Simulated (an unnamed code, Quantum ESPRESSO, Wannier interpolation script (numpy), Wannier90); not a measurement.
# 1T MoI2 monolayer: intrinsic Hall effects, part 2 of 2

How large a transverse current does the Berry curvature of 1T MoI2 monolayer drive, and how does it follow the filling?

Quantum ESPRESSO and Wannier90; PBE, plane waves, spinors with spin–orbit coupling; Wannier interpolation.

So far. Step 4 (The state with spin–orbit coupling): The run ends ferromagnetic, in the typed pattern.

**11. Berry-phase sums**

The Berry curvature peaks sharply where spin–orbit coupling splits states near the Fermi energy, so the sum is repeated on finer meshes, and a temperature smooths the occupation step.

A script takes Wannier90's subspace and gauge as they are, with no iterations of its own, and reads the exact spin matrices. Pairs of states closer than 0.02 eV are damped in the spin and orbital sums (the key broadening serves the optics alone). Meshes are rounded to multiples of the Wannier mesh, and the results are averaged over the point group, which imposes its zeros and equalities. The cell holds 16.4 Å along the normal, vacuum included. Logs give S/cm of that cell; tables and results give the sheet's conductance, and components with a current or field along the normal have no meaning. The axis is that of the majority spin, which the programs print as a positive magnetization.

Input file berry.in:

```
seed = w
model = wannier90
reduce_mesh = true
fermi_energy = 1.42352
temperature = 100
threads = 4
electrons = 20
moments = -0.000 0.000 1.605  0.000 -0.000 0.007  0.000 -0.000 0.007
meshes = 48 48 1  100 100 1  152 152 1
outer_window = -13.74 17.13
frozen_window = -13.74 3.81
broadening = 0.1
plane = -0.5 -0.5 -0.0  1 0 0  0 1 0
plane_points = 61
node_window = 0.2
node_mesh = 14
```

The run is started by

```console
> python berry.py berry.in
```

Elapsed: 5 s, on 4 threads of Arm Neoverse V2, shared host; peak memory 0.15 GiB; 12 s of CPU time.

The model follows the run's bands within 1.5 eV of the Fermi energy to 27 meV r.m.s. and 110 meV at worst, inside the 50 and 400 meV that were set as limits.

On the meshes from coarse to fine the Hall conductance at 100 K reads -0.108, -0.108 and -0.109 e²/h. The value is small, and the last step changes it by about 0.001.

On the meshes from coarse to fine the spin Hall component z:xy at 100 K reads -0.060, -0.060 and -0.061 (hbar/e) e²/h. The value is small, and the last step changes it by about 8.5e-4.

T = 100 K, mesh [152, 152, 1]. The anomalous Hall conductivity, xy by shift of the Fermi energy, zero at the neutral filling:

```
shift of the Fermi energy (eV)  anomalous Hall conductivity, xy (e²/h)
                         -1.50                                  -0.743
                         -1.35                                  -0.328
                         -1.20                                   0.023
                         -1.05                                   0.044
                         -0.95                                   0.008
                         -0.80                                    1.67
                         -0.65                                    0.03
                         -0.50                                   0.089
                         -0.35                                   -0.01
                         -0.20                                   0.886
                         -0.05                                  -0.037
                          0.00                                   -0.11
                          0.05                                  -0.126
                          0.20                                  -0.004
                          0.35                                  -0.015
                          0.50                                  -0.243
                          0.65                                   -1.02
                          0.80                                   0.935
                          0.95                                  -0.351
                          1.05                                   -1.04
                          1.20                                   0.359
                          1.35                                   0.093
                          1.50                                   0.611
```

T = 100 K, mesh [152, 152, 1]. The anomalous Nernst conductivity, xy by shift of the Fermi energy, zero at the neutral filling:

```
shift of the Fermi energy (eV)  anomalous Nernst conductivity, xy (nA/K)
                         -1.50                                      1.03
                         -1.40                                    -0.734
                         -1.30                                    -0.241
                         -1.20                                    -0.174
                         -1.10                                     0.052
                         -1.00                                     0.067
                         -0.90                                     -3.17
                         -0.80                                     0.498
                         -0.65                                    -0.318
                         -0.55                                     0.246
                         -0.45                                     0.057
                         -0.35                                    -0.509
                         -0.25                                    -0.871
                         -0.15                                     0.762
                         -0.05                                     0.197
                          0.00                                     0.084
                          0.05                                    -0.015
                          0.15                                    -0.092
                          0.25                                     0.003
                          0.35                                     0.072
                          0.45                                      0.17
                          0.55                                    -0.391
                          0.65                                     0.714
                          0.80                                     -9.30
                          0.90                                      2.18
                          1.00                                     0.627
                          1.10                                     -1.74
                          1.20                                     -2.16
                          1.30                                      0.09
                          1.40                                    -0.288
                          1.50                                    -0.052
```

Bands and moments of 0 K. Table of anomalous Nernst conductivity, xy by T:

```
T (K)  anomalous Nernst conductivity, xy (nA/K)
   50                                     0.039
  100                                     0.084
  150                                     0.126
  200                                     0.174
  300                                     0.295
  400                                      0.45
  500                                     0.614
```

T = 100 K, mesh [152, 152, 1]. The spin Hall conductivity, z:xy by shift of the Fermi energy, zero at the neutral filling:

```
shift of the Fermi energy (eV)  spin Hall conductivity, z:xy ((hbar/e) e²/h)
                         -1.50                                         0.353
                         -1.40                                         0.327
                         -1.35                                         0.162
                         -1.25                                         0.036
                         -1.20                                        -0.012
                         -1.10                                        -0.042
                         -1.00                                         0.004
                         -0.95                                        -0.002
                         -0.85                                        -0.877
                         -0.75                                        -0.429
                         -0.70                                        -0.113
                         -0.60                                         0.132
                         -0.55                                         0.101
                         -0.45                                         0.008
                         -0.35                                        -0.006
                         -0.30                                         0.148
                         -0.20                                         0.413
                         -0.10                                         0.053
                         -0.05                                         -0.02
                          0.00                                        -0.061
                          0.05                                        -0.074
                          0.10                                        -0.066
                          0.20                                        -0.018
                          0.30                                         -0.01
                          0.35                                        -0.024
                          0.45                                        -0.088
                          0.55                                        -0.212
                          0.60                                        -0.512
                          0.70                                        -0.925
                          0.75                                        -0.446
                          0.85                                         -1.10
                          0.95                                         0.199
                          1.00                                         0.304
                          1.10                                         0.181
                          1.20                                        -0.677
                          1.25                                        -0.465
                          1.35                                        -0.205
                          1.40                                         0.017
                          1.50                                         0.223
```

The orbital current is built from atom-centred L of all projected shells; its size, and at times its sign, hang on that choice and on the model.

T = 100 K, mesh [152, 152, 1]. The orbital Hall conductivity, z:xy by shift of the Fermi energy, zero at the neutral filling:

```
shift of the Fermi energy (eV)  orbital Hall conductivity, z:xy ((hbar/e) e²/h)
                         -1.50                                           -0.245
                         -1.35                                           -0.803
                         -1.20                                            -2.40
                         -1.05                                            -2.55
                         -0.95                                            -2.38
                         -0.80                                            -1.62
                         -0.65                                           -0.587
                         -0.50                                           -0.386
                         -0.35                                           -0.437
                         -0.20                                            -0.21
                         -0.05                                            -1.46
                          0.00                                            -1.87
                          0.05                                            -2.23
                          0.20                                            -2.69
                          0.35                                            -2.21
                          0.50                                            -1.89
                          0.65                                            -2.28
                          0.80                                           -0.864
                          0.95                                            0.221
                          1.05                                            0.134
                          1.20                                           -0.343
                          1.35                                            0.313
                          1.50                                            0.494
```

Sign(Ω) log10(1 + |Ω|/Å²), Ω along z of the filled states over k along [1.0, 0.0, 0.0] and k along [0.0, 1.0, 0.0].

Ten even steps from '_' (-0.552) to '@' (0.903), each cell a mean:
```
------------::::::------------------------::--::------------
--------------::__::----------------====--------------====--
------------==--::..--==------------------------------------
--------------==--::::====----------------------------------
::------------====--..--====--------------::--------------::
::..----==========--..__::============--::..----------------
::......--========--::==--::--========--..__..::::--------::
--------::..::::::--::**##**------::......::----------------
------======::__--++**@@@@@@@@##**==....--======------====--
--------======--::++%%@@@@@@@@@@@@%%==::--====--------------
--------------==----++@@@@%%**##@@@@##::--====--------------
--------------====--::##@@@@##**%%@@@@++----==--------------
--------------====--::==%%@@@@@@@@@@@@%%++::--======--------
--====------======--....==**##@@@@@@@@**++--__::======------
----------------::......::------**##**::--::::::..::--------
::--------::::..__..--========--::--==::--========--......::
----------------..::--============::__..--==========----..::
::--------------::--------------====--..--====------------::
----------------------------------====::::--==--------------
------------------------------------==--..::--==------------
--====--------------====----------------::__::--------------
------------::--::------------------------::::::------------
```
Columns: k along [1.0, 0.0, 0.0] from -0.5 to 0.5; rows upwards: k along [0.0, 1.0, 0.0] from -0.5 to 0.5.

**12. Spin Hall conductivity by postw90**

postw90 gives one component by its own formula, as a check of size and sign.

Input file w.win:

```
(the same file with)
berry = true
berry_task = shc
shc_method = qiao
berry_kmesh = 44 44 1
shc_alpha = 1
shc_beta = 2
shc_gamma = 3
kubo_adpt_smr = false
kubo_smr_fixed_en_width = 0.1
fermi_energy_min = 0.4235
fermi_energy_max = 2.4235
fermi_energy_step = 0.1
```

The run is started by

```console
> OMP_NUM_THREADS=1 mpirun -n 4 postw90.x w > shc.out
```

T = 0 K, mesh [44, 44, 1]. Spin Hall conductivity, z:xy against shift of the Fermi energy, zero at the Fermi energy typed for the model:

```
shift of the Fermi energy (eV)  spin Hall conductivity, z:xy ((hbar/e) e²/h)
                        -1.000                                         0.002
                        -0.900                                        -0.205
                        -0.800                                        -0.699
                        -0.700                                        -0.138
                        -0.600                                          0.09
                        -0.500                                         0.034
                        -0.400                                         0.008
                        -0.300                                         0.054
                        -0.200                                         0.199
                        -0.100                                         0.019
                         0.000                                        -0.052
                         0.100                                         -0.06
                         0.200                                        -0.019
                         0.300                                        -0.001
                         0.400                                        -0.045
                         0.500                                         -0.12
                         0.600                                        -0.324
                         0.700                                        -0.596
                         0.800                                        -0.204
                         0.900                                         0.074
                         1.000                                         0.248
```

The scan is centred on the Fermi energy typed for the model. At zero temperature and on this coarse mesh it is a rough check: at zero shift it gives -0.052 against -0.061 from the script's dense sum.

**13. What came out**

| Item | Value |
| --- | --- |
| state | ferromagnetic |
| anomalous Hall conductivity at 100 K, σ_xy | -0.109 e²/h |
| anomalous Nernst conductivity at 100 K, α_xy | 0.084 nA/K |
| spin Hall conductivity z:xy (spin:current,field) at 100 K | -0.061 (hbar/e) e²/h |
| Wannier functions | 28, miss along the path 27 meV r.m.s. near the Fermi energy |

At 100 K the intrinsic Hall conductivity of the sheet is -0.109 e²/h. The spin Hall conductivity z:xy is -0.061 (hbar/e) e²/h. A shift of the Fermi energy by ±0.1 eV moves the largest component between -0.126 and 0.103 e²/h, so doping, disorder or another functional can change it much. The curvature on the map reaches about 7.7 Å². In the results only the spin Hall component with the spin along the moments is given; where spin–orbit splittings are small, it also hangs on the damping of close pairs (0.02 eV here). Only the intrinsic part is computed; wherever there are carriers, scattering adds side-jump and skew parts of either sign. The typed magnetic state was kept; it was not shown to be the lowest, and a real sample may order otherwise. Without a Hubbard U, semilocal functionals describe the d shells of such compounds poorly.

[Logs and program files are shortened in this print: banners, set-up blocks, solver, clock and traceback lines can be left out without a mark of their own.]

[Logs are printed without paths, hosts, clocks, repeated set-up lines and the standing remarks that a program may print on its own settings, such as how far it seeks lower states.]

[Hosts, paths, dates, database ids (printed as entryN), source tags and the programs' standing remarks are cut or masked in the printed files.]

[Where a cell is said to come from a database of computed structures, the database is the Materials Project.]

[Lattice constants of own cells that a recipe calls measured were typed without a cited source.]

[This study's Quantum ESPRESSO runs used version 7.5.]
